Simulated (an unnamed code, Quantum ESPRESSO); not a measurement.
# Mode couplings of HfTa in the B2 ordering in a second program, part 2 of 2

Each step names its level of theory.

So far, highest frequency, solved or plainly interpolated (cm⁻¹): step 4 (phonons and couplings with ph.x: Gaussian smearing of 0.2 eV) 141; step 6 (cutoff 340.142 eV) 140. The relaxed cell has a = 3.375 Å (conventional setting).

The structure was built from a prototype and need not be the compound's stable phase.

### Step 8. Ground state with pw.x

This step: DFT PBEsol, scalar-relativistic, plane waves, GBRV ultrasoft pseudopotentials (Quantum ESPRESSO 7.5).

The input, pw.in:

```
&control
   calculation = 'scf'
   prefix = 'x'
   outdir = './tmp'
   pseudo_dir = './pseudo'
   tprnfor = .true.
   tstress = .true.
/
&system
   ibrav = 1
   celldm(1) = 6.37831391
   nat = 2
   ntyp = 2
   ecutwfc = 45.0
   ecutrho = 360.0
   occupations = 'smearing'
   smearing = 'gaussian'
   degauss = 0.01469973
   nbnd = 22
/
&electrons
   conv_thr = 1.0d-11
   mixing_beta = 0.5
/
ATOMIC_SPECIES
 Hf    178.4900  Hf.upf
 Ta    180.9479  Ta.upf
ATOMIC_POSITIONS crystal
 Hf     0.000000000   0.000000000   0.000000000
 Ta     0.500000000   0.500000000   0.500000000
K_POINTS automatic
 10 10 10 0 0 0
```

The mesh is denser.

The run is started by

```console
OMP_NUM_THREADS=1 mpirun -n 4 pw.x -nk 4 -in pw.in > pw.x.log
```

This step gave:

```
pressure : 0.2260 GPa
```

With these potentials, mesh and smearing the cell is at 0.23 GPa.

### Step 9. Phonons and couplings with ph.x: Gaussian smearing of 0.2 eV (run 3)

The input, ph.in:

```
phonons and couplings
&inputph
   prefix = 'x'
   outdir = './tmp'
   tr2_ph = 1.0d-15
   fildyn = 'x.dyn'
   fildvscf = 'dvscf'
   ldisp = .true.
   nq1 = 2
   nq2 = 2
   nq3 = 2
   electron_phonon = 'simple'
   el_ph_ngauss = 0
   el_ph_sigma = 0.00734986
   el_ph_nsigma = 4
   alpha_mix(1) = 0.5
   amass(1) = 178.49
   amass(2) = 180.9479
/
```

The run is started by

```console
OMP_NUM_THREADS=1 mpirun -n 4 ph.x -nk 4 -in ph.in > ph.x.log
```

This step gave:

```yaml
highest_frequency_solved_or_plainly_interpolated: 144.7 cm⁻¹
```

As ph.x prints them, no sum rule imposed; at the zone centre the sum is no linewidth. Double-delta sums:

```
 q1   q2   q3  star  mode  omega (meV)  lambda_q, sigma 0.1 eV  lambda_q, sigma 0.2 eV  lambda_q, sigma 0.3 eV  lambda_q, sigma 0.4 eV  half width at sigma 0.2 (meV)
  0    0    0     1     1       -1.288                       0                       0                       0                       0                              0
  0    0    0     1     2       -1.288                       0                       0                       0                       0                              0
  0    0    0     1     3       -1.288                       0                       0                       0                       0                              0
  0    0    0     1     4        17.94                  0.0681                  0.0997                   0.098                  0.0959                         0.1941
  0    0    0     1     5        17.94                  0.0681                  0.0997                   0.098                  0.0959                         0.1941
  0    0    0     1     6        17.94                  0.0681                  0.0997                   0.098                  0.0959                         0.1941
  0    0  0.5     3     1        7.644                  0.9203                  0.9343                    0.85                  0.7923                         0.3302
  0    0  0.5     3     2        12.18                   0.157                  0.1749                  0.1788                  0.1739                          0.157
  0    0  0.5     3     3        12.18                   0.157                  0.1749                  0.1788                  0.1739                          0.157
  0    0  0.5     3     4        12.36                   0.112                  0.1387                  0.1357                  0.1271                         0.1282
  0    0  0.5     3     5        12.36                   0.112                  0.1387                  0.1357                  0.1271                         0.1282
  0    0  0.5     3     6        15.11                  0.1719                  0.1505                  0.1353                  0.1303                         0.2077
  0  0.5  0.5     3     1       -8.867                 -0.7554                 -0.6064                 -0.5599                 -0.5267                         0.2884
  0  0.5  0.5     3     2       -8.867                 -0.7554                 -0.6064                 -0.5599                 -0.5267                         0.2884
  0  0.5  0.5     3     3        13.38                  0.5759                  0.3645                  0.3243                  0.3016                         0.3945
  0  0.5  0.5     3     4        13.38                  0.5759                  0.3645                  0.3243                  0.3016                         0.3945
  0  0.5  0.5     3     5        13.55                  0.2314                  0.1637                  0.1419                  0.1283                         0.1819
  0  0.5  0.5     3     6        14.34                  0.1763                  0.1701                  0.1555                  0.1423                         0.2117
0.5  0.5  0.5     1     1       -6.942                  -2.988                  -1.837                  -1.572                  -1.405                         0.5355
0.5  0.5  0.5     1     2       -6.942                  -2.988                  -1.837                  -1.572                  -1.405                         0.5355
0.5  0.5  0.5     1     3       -6.942                  -2.988                  -1.837                  -1.572                  -1.405                         0.5355
0.5  0.5  0.5     1     4        10.63                  0.9625                  0.5553                  0.4462                  0.3879                         0.3795
0.5  0.5  0.5     1     5        10.63                  0.9625                  0.5553                  0.4462                  0.3879                         0.3795
0.5  0.5  0.5     1     6        10.63                  0.9625                  0.5553                  0.4462                  0.3879                         0.3795
```

For the highest frequency, solved or plainly interpolated, step 4 gave 141 cm⁻¹; this run, with k-mesh 10×10×10, gives 145 cm⁻¹ (+3 %).

### Step 10. Outcome

```yaml
phonon_run_of_the_rows_without_a_label_of_their_own: PBEsol, q 2×2×2, k 10×10×10
```

**Reading.** In the run with Gaussian smearing of 0.2 eV: a mode at q = (0, 0.5, 0.5) is imaginary, 71.5i cm⁻¹, so the lattice is unstable on these meshes and at this level, and no λ is read from its Gaussian sums. Under gradient-corrected functionals ph.x can misplace modes where the density is low; no frozen-phonon run checks these frequencies. Spin–orbit coupling, left out here, matters for Hf and Ta. The structure was built by hand as an ordered model, and its stability against other phases was not tested.

[Logs are printed without paths, hosts, clocks, repeated set-up lines and the standing remarks that a program may print on its own settings, such as how far it seeks lower states.]

[Hosts, paths, dates, database ids (printed as entryN), source tags and the programs' standing remarks are cut or masked in the printed files.]
